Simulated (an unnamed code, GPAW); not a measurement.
# A 10-layer slab of Ag(110): converging a work function, part 2 of 3

Aim: the settings at which the work function of a 10-layer slab of Ag(110) stops moving.

GPAW 26.7.0 and the unnamed code; unnamed-code plane waves; slab in vacuum with a dipole correction, relaxation; PAW set soft_1 (the session's first sound run).

So far, upper work function (eV): step 2 (relaxation) 4.22.

**3. The slab's potential**

With the geometry fixed, the planar mean of the potential gives the vacuum level on each side.

This step: GPAW, PAW setups; slab in vacuum (GPAW 26.7.0).

run.py reads:

```python
import json
import numpy as np
from ase import Atoms
from gpaw import GPAW, PW

slab = Atoms(
    ['Ag', 'Ag', 'Ag', 'Ag', 'Ag', 'Ag', 'Ag', 'Ag', 'Ag', 'Ag'],
    positions=[
        [2.04500, 1.44603, 7.00000],
        [0.00000, 0.00000, 8.44603],
        [2.04500, 1.44603, 9.89207],
        [0.00000, 0.00000, 11.33810],
        [2.04500, 1.44603, 12.78413],
        [0.00000, 0.00000, 14.28646],
        [2.04500, 1.44603, 15.78167],
        [0.00000, 0.00000, 17.25515],
        [2.04500, 1.44603, 18.79216],
        [0.00000, 0.00000, 20.16625]],
    cell=[[4.09, 0.0, 0.0], [0.0, 2.89207, 0.0], [0.0, 0.0, 27.0143]],
    pbc=[True, True, False])

slab.calc = GPAW(mode=PW(400), xc='PBE', kpts={'size': (8, 11, 1), 'gamma': True},
                 occupations={'name': 'fermi-dirac', 'width': 0.1}, nbands='160%',
                 convergence={'density': 1e-05}, maxiter=200,
                 poissonsolver={'dipolelayer': 'xy'},
                 symmetry={'tolerance': 1e-3}, txt='slab.txt')
result = {}
energy = slab.get_potential_energy()
fermi = slab.calc.get_fermi_level()
v = slab.calc.get_electrostatic_potential().mean((0, 1)) - fermi
n = slab.calc.get_pseudo_density().mean((0, 1))
L = slab.cell[2, 2]
z = np.arange(len(v)) * L / len(v)
low, high = slab.positions[:, 2].min(), slab.positions[:, 2].max()
below, above = np.interp([low - 4.8, high + 4.8], z, v)
slopes = [np.interp(x, z, np.gradient(v, z)) for x in (low - 4.8, high + 4.8)]
eps = np.array([[slab.calc.get_eigenvalues(k, s) for k in range(len(slab.calc.get_ibz_k_points()))]
                for s in range(slab.calc.get_number_of_spins())]) - fermi
top, bottom = eps[eps < 0].max(), eps[eps > 0].min()
dipole = slab.get_dipole_moment()[2]
print(f'energy {energy:.4f} eV, Fermi level {fermi:.4f} eV, dipole {dipole:.5f} e A')
print(f'potential 4.8 A off the faces, from the Fermi level: lower {below:.4f} eV, upper {above:.4f} eV')
print(f'slope of the potential there: lower {slopes[0]:.5f}, upper {slopes[1]:.5f} eV/A')
print(f'nearest levels on the mesh: {top:.4f} and {bottom:.4f} eV')
print('magnetic moment', round(slab.get_magnetic_moment(), 3))
result.update(energy=energy, fermi=fermi, dipole=dipole, below=below, above=above, slopes=slopes, edges=[top, bottom],
              z=z.tolist(), v=v.tolist(), n=n.tolist(), positions=slab.positions.tolist(),
              forces=slab.get_forces(apply_constraint=False).tolist(), moments=slab.get_magnetic_moments().tolist())
json.dump(result, open('result.json', 'w'))
```

Command:

```sh
$ OMP_NUM_THREADS=1 OPENBLAS_NUM_THREADS=1 python run.py
```

Output:

```text
energy -26.9338 eV, Fermi level 2.4590 eV, dipole -0.00149 e A
potential 4.8 A off the faces, from the Fermi level: lower 4.2010 eV, upper 4.2266 eV
slope of the potential there: lower -0.00036, upper 0.00069 eV/A
nearest levels on the mesh: -0.0059 and 0.0118 eV
magnetic moment 0.0
```

Numbers from this step:

| Quantity | Value |
| --- | --- |
| dipole along the normal | -0.001489 e·Å |
| levels nearest the Fermi level on the mesh | -0.005913, 0.01184 eV from the Fermi level |
| upper work function | 4.227 eV |
| lower work function | 4.201 eV |

The electrostatic potential energy of an electron (without an applied field's), less the Fermi level, planar mean oscillates, so the rows of the table below give means over windows of 1.51 Å about each position, cut where the curve ends. Its maxima inside the range that stand out by 2 % of the span (Å: eV): 7.7: -4.60, 9.2: -4.74, 10.6: -4.74, 12.1: -4.75, 13.5: -4.00, 15.0: -4.07, 16.5: -4.34, 18.0: -3.63, 19.5: -5.48. Its minima: 7.0: -11.4, 8.4: -11.9, 9.9: -11.9, 11.3: -11.9, 12.8: -11.8, 14.3: -11.7, 15.8: -11.8, 17.3: -11.7, 18.8: -11.9, 20.1: -11.4.

Electrostatic potential energy of an electron (without an applied field's), less the Fermi level, planar mean against z; means over each step:

```tsv
z (Å)	electrostatic potential energy of an electron (without an applied field's), less the Fermi level, planar mean (eV)
0.76	4.20
2.27	4.20
3.78	4.19
5.29	3.60
6.80	-6.19
8.31	-8.05
9.82	-8.12
11.33	-8.10
12.84	-7.89
14.35	-7.76
15.86	-7.85
17.37	-7.70
18.88	-8.13
20.39	-6.24
21.90	3.64
23.41	4.21
24.92	4.23
26.43	4.23
```

The pseudo valence density, planar mean oscillates, so the rows of the table below give means over windows of 1.51 Å about each position, cut where the curve ends. Its maxima inside the range that stand out by 2 % of the span (Å: e/Å³): 6.9: 1.54, 8.4: 1.63, 9.9: 1.61, 11.2: 1.55, 12.8: 1.62, 14.3: 1.62, 15.8: 1.63, 17.3: 1.61, 18.8: 1.63, 20.1: 1.58. Its minima: 7.8: 0.501, 9.1: 0.515, 10.6: 0.493, 12.1: 0.495, 13.6: 0.463, 15.1: 0.475, 16.4: 0.493, 17.9: 0.440, 19.5: 0.555.

Table of pseudo valence density, planar mean by z; means over each step:

```tsv
z (Å)	pseudo valence density, planar mean (e/Å³)
2.27	1.3e-5
3.78	4.8e-4
5.29	0.0248
6.80	0.863
8.31	0.976
9.82	0.975
11.33	0.974
12.84	0.963
14.35	0.956
15.86	0.961
17.37	0.950
18.88	0.984
20.39	0.865
21.90	0.0247
23.41	4.7e-4
24.92	1.3e-5
```

Force by atom:

```tsv
atom	x (eV/Å)	y (eV/Å)	z (eV/Å)	size
Ag1	0.000	0.000	0.058	0.058
Ag2	0.000	0.000	-0.359	0.359
Ag3	0.000	0.000	-0.025	0.025
Ag4	0.000	0.000	0.083	0.083
Ag5	0.000	0.000	0.244	0.244
Ag6	0.000	0.000	-0.004	0.004
Ag7	0.000	0.000	-0.005	0.005
Ag8	0.000	0.000	-0.001	0.001
Ag9	0.000	0.000	0.001	0.001
Ag10	0.000	0.000	0.011	0.011
```

The potential is flat to 6.9e-4 eV/Å where it is read, so the vacuum is wide enough. The geometry is the other program's minimum; here the largest force on a free atom is 0.011 eV/Å.

**4. Cutoff 200**

The cutoff limits how sharply the smooth valence waves can vary, which tells mostly near the atoms.

run.py: that of step 3 with these lines changed.

```diff
@@ -21,3 +21,3 @@
 
-slab.calc = GPAW(mode=PW(400), xc='PBE', kpts={'size': (8, 11, 1), 'gamma': True},
+slab.calc = GPAW(mode=PW(200), xc='PBE', kpts={'size': (8, 11, 1), 'gamma': True},
                  occupations={'name': 'fermi-dirac', 'width': 0.1}, nbands='160%',
```

Output:

```text
energy -20.3207 eV, Fermi level 2.4545 eV, dipole 0.00034 e A
potential 4.8 A off the faces, from the Fermi level: lower 4.2398 eV, upper 4.2707 eV
slope of the potential there: lower -0.00070, upper 0.00650 eV/A
nearest levels on the mesh: -0.0039 and 0.0123 eV
magnetic moment 0.0
```

The run finished. A setting was moved off its sound value on purpose, so it serves as a test and not as the result.

The fault put into the input: a cutoff under that of the base run: the energy of the cell lies 6.6 eV from the base value (ecut = 200).

Side by side:

```tsv
quantity	this run	sound run	difference
upper work function (eV)	4.2707	4.2266	0.0442
lower work function (eV)	4.2398	4.2010	0.0388
```

One result that differs is the upper work function, 4.27 eV against 4.23 eV.

**5. Cutoff 300**

The cutoff limits how sharply the smooth valence waves can vary, which tells mostly near the atoms.

run.py: that of step 4 with these lines changed.

```diff
@@ -21,3 +21,3 @@
 
-slab.calc = GPAW(mode=PW(200), xc='PBE', kpts={'size': (8, 11, 1), 'gamma': True},
+slab.calc = GPAW(mode=PW(300), xc='PBE', kpts={'size': (8, 11, 1), 'gamma': True},
                  occupations={'name': 'fermi-dirac', 'width': 0.1}, nbands='160%',
```

Output:

```text
energy -24.7768 eV, Fermi level 2.4559 eV, dipole -0.00113 e A
potential 4.8 A off the faces, from the Fermi level: lower 4.2167 eV, upper 4.2445 eV
slope of the potential there: lower -0.00053, upper 0.00110 eV/A
nearest levels on the mesh: -0.0059 and 0.0128 eV
magnetic moment 0.0
```

The run finished. A setting was moved off its sound value on purpose, so it serves as a test and not as the result.

The fault put into the input: a cutoff under that of the base run: the energy of the cell lies 2.2 eV from the base value (ecut = 300).

The two runs compared:

```tsv
quantity	this run	sound run	difference
upper work function (eV)	4.2445	4.2266	0.0179
lower work function (eV)	4.2167	4.2010	0.0157
```

**6. Cutoff 700: ecut = 700**

The cutoff limits how sharply the smooth valence waves can vary, which tells mostly near the atoms.

run.py: that of step 5 with these lines changed.

```diff
@@ -21,3 +21,3 @@
 
-slab.calc = GPAW(mode=PW(300), xc='PBE', kpts={'size': (8, 11, 1), 'gamma': True},
+slab.calc = GPAW(mode=PW(700), xc='PBE', kpts={'size': (8, 11, 1), 'gamma': True},
                  occupations={'name': 'fermi-dirac', 'width': 0.1}, nbands='160%',
```

Output:

```text
energy -27.3237 eV, Fermi level 2.4588 eV, dipole -0.00156 e A
potential 4.8 A off the faces, from the Fermi level: lower 4.1991 eV, upper 4.2234 eV
slope of the potential there: lower -0.00053, upper 0.00050 eV/A
nearest levels on the mesh: -0.0061 and 0.0118 eV
magnetic moment 0.0
```

Numbers from this step:

| Item | Value |
| --- | --- |
| dipole along the normal | -0.001556 e·Å |
| levels nearest the Fermi level on the mesh | -0.006105, 0.01185 eV from the Fermi level |
| upper work function | 4.223 eV |
| lower work function | 4.199 eV |

The electrostatic potential energy of an electron (without an applied field's), less the Fermi level, planar mean oscillates, so the rows of the table below give means over windows of 1.45 Å about each position, cut where the curve ends. Its maxima inside the range that stand out by 2 % of the span (Å: eV): 7.7: -4.53, 9.2: -4.73, 10.6: -4.72, 12.1: -4.70, 13.5: -4.00, 15.0: -4.07, 16.5: -4.37, 18.0: -3.62, 19.5: -5.47. Its minima: 7.0: -11.4, 8.4: -11.9, 9.9: -12.0, 11.3: -11.9, 12.8: -11.8, 14.3: -11.7, 15.8: -11.8, 17.3: -11.7, 18.8: -11.9, 20.2: -11.5.

The electrostatic potential energy of an electron (without an applied field's), less the Fermi level, planar mean by z; means over each step:

```tsv
z (Å)	electrostatic potential energy of an electron (without an applied field's), less the Fermi level, planar mean (eV)
0.72	4.20
2.17	4.20
3.62	4.19
5.07	3.86
6.52	-4.52
7.97	-8.11
9.42	-8.25
10.87	-8.26
12.32	-8.21
13.77	-7.69
15.22	-7.75
16.67	-7.92
18.12	-7.35
19.57	-8.67
21.02	-0.762
22.47	4.09
23.92	4.22
25.37	4.22
26.82	4.22
```

The pseudo valence density, planar mean oscillates, so the rows of the table below give means over windows of 0.5 Å about each position, cut where the curve ends. Its maxima inside the range that stand out by 2 % of the span (Å: e/Å³): 7.08: 1.57, 8.52: 1.58, 9.97: 1.58, 11.42: 1.58, 12.70: 1.58, 14.31: 1.62, 15.76: 1.62, 17.21: 1.60, 18.81: 1.63, 20.10: 1.58. Its minima: 7.72: 0.491, 9.17: 0.490, 10.61: 0.490, 12.06: 0.490, 13.51: 0.448, 14.95: 0.468, 16.56: 0.473, 18.01: 0.422, 19.46: 0.554.

The pseudo valence density, planar mean by z; means over each step:

z (Å), pseudo valence density, planar mean (e/Å³) and a bar:
```
      3.5       0.00 
      4.0       0.00 
      4.5       0.00 
      5.0       0.01 
      5.5       0.02 #
      6.0       0.11 ##
      6.5       0.60 #############
      7.0       1.42 ##############################
      7.5       0.74 ################
      8.0       0.83 #################
      8.5       1.42 ##############################
      9.0       0.68 ##############
      9.5       0.92 ###################
     10.0       1.38 #############################
     10.5       0.63 #############
     11.0       1.02 #####################
     11.5       1.33 ############################
     12.0       0.59 ############
     12.5       1.12 ########################
     13.0       1.23 ##########################
     13.5       0.54 ###########
     14.0       1.10 #######################
     14.5       1.23 ##########################
     15.0       0.54 ###########
     15.5       1.12 #######################
     16.0       1.24 ##########################
     16.5       0.55 ############
     17.0       1.16 ########################
     17.5       1.17 #########################
     18.0       0.51 ###########
     18.5       1.09 #######################
     19.0       1.26 ##########################
     19.5       0.66 ##############
     20.0       1.32 ############################
     20.5       0.95 ####################
     21.0       0.20 ####
     21.5       0.04 #
     22.0       0.01 
     22.5       0.00 
     23.0       0.00 
     23.5       0.00 
     24.0       0.00
```

Force by atom:

```tsv
atom	x (eV/Å)	y (eV/Å)	z (eV/Å)	size
Ag1	0.000	0.000	0.060	0.060
Ag2	0.000	0.000	-0.356	0.356
Ag3	0.000	0.000	-0.022	0.022
Ag4	0.000	0.000	0.082	0.082
Ag5	0.000	0.000	0.242	0.242
Ag6	0.000	0.000	-0.005	0.005
Ag7	0.000	0.000	-0.004	0.004
Ag8	0.000	0.000	0.001	0.001
Ag9	0.000	0.000	0.003	0.003
Ag10	0.000	0.000	0.002	0.002
```

The upper face's work function is 4.223 eV, against 4.227 eV in the first plane-wave PBE run at this geometry.

**7. K mesh 3×4**

The mesh in the plane samples the bands: a metal's Fermi level needs it dense, and band edges must lie on it.

run.py: that of step 6 with these lines changed.

```diff
@@ -21,3 +21,3 @@
 
-slab.calc = GPAW(mode=PW(700), xc='PBE', kpts={'size': (8, 11, 1), 'gamma': True},
+slab.calc = GPAW(mode=PW(400), xc='PBE', kpts={'size': (3, 4, 1), 'gamma': True},
                  occupations={'name': 'fermi-dirac', 'width': 0.1}, nbands='160%',
```

Output:

```text
energy -26.1814 eV, Fermi level 2.5961 eV, dipole -0.00095 e A
potential 4.8 A off the faces, from the Fermi level: lower 4.0489 eV, upper 4.0663 eV
slope of the potential there: lower -0.00055, upper 0.00073 eV/A
nearest levels on the mesh: -0.0122 and 0.0868 eV
magnetic moment 0.0
```

The run finished with changed settings (kpts = [3, 4]); it serves as a test.

The two runs compared:

```tsv
quantity	this run	sound run	difference
upper work function (eV)	4.0663	4.2266	-0.160
lower work function (eV)	4.0489	4.2010	-0.152
```

The two runs differ clearly in the upper work function: 4.07 eV against 4.23 eV.

**8. K mesh 5×7**

The mesh in the plane samples the bands: a metal's Fermi level needs it dense, and band edges must lie on it.

run.py: that of step 7 with these lines changed.

```diff
@@ -21,3 +21,3 @@
 
-slab.calc = GPAW(mode=PW(400), xc='PBE', kpts={'size': (3, 4, 1), 'gamma': True},
+slab.calc = GPAW(mode=PW(400), xc='PBE', kpts={'size': (5, 7, 1), 'gamma': True},
                  occupations={'name': 'fermi-dirac', 'width': 0.1}, nbands='160%',
```

Output:

```text
energy -26.9613 eV, Fermi level 2.4107 eV, dipole -0.00158 e A
potential 4.8 A off the faces, from the Fermi level: lower 4.2479 eV, upper 4.2749 eV
slope of the potential there: lower -0.00056, upper 0.00071 eV/A
nearest levels on the mesh: -0.0306 and 0.0580 eV
magnetic moment 0.0
```

The run finished with changed settings (kpts = [5, 7]); it serves as a test.

The two runs compared:

```tsv
quantity	this run	sound run	difference
upper work function (eV)	4.2749	4.2266	0.0484
lower work function (eV)	4.2479	4.2010	0.0469
```

The two runs differ clearly in the upper work function: 4.27 eV against 4.23 eV.

**9. K mesh 12×16: kpts = [12, 16]**

The mesh in the plane samples the bands: a metal's Fermi level needs it dense, and band edges must lie on it.

run.py: that of step 8 with these lines changed.

```diff
@@ -21,3 +21,3 @@
 
-slab.calc = GPAW(mode=PW(400), xc='PBE', kpts={'size': (5, 7, 1), 'gamma': True},
+slab.calc = GPAW(mode=PW(400), xc='PBE', kpts={'size': (12, 16, 1), 'gamma': True},
                  occupations={'name': 'fermi-dirac', 'width': 0.1}, nbands='160%',
```

Output:

```text
energy -26.9056 eV, Fermi level 2.4615 eV, dipole -0.00141 e A
potential 4.8 A off the faces, from the Fermi level: lower 4.1999 eV, upper 4.2245 eV
slope of the potential there: lower -0.00063, upper 0.00077 eV/A
nearest levels on the mesh: -0.0103 and 0.0070 eV
magnetic moment 0.0
```

Numbers from this step:

```yaml
dipole_along_the_normal: -0.001410 e·Å
levels_nearest_the_fermi_level_on_the_mesh: -0.01026, 0.007013 eV from the Fermi level
upper_work_function: 4.224 eV
lower_work_function: 4.200 eV
```

The upper face's work function is 4.224 eV, against 4.227 eV in the first plane-wave PBE run at this geometry.

(Part 2 of 3 ends here.)

[Logs are printed without paths, hosts, clocks, repeated set-up lines and the standing remarks that a program may print on its own settings, such as how far it seeks lower states.]

[Hosts, paths, dates, database ids (printed as entryN), source tags and the programs' standing remarks are cut or masked in the printed files.]
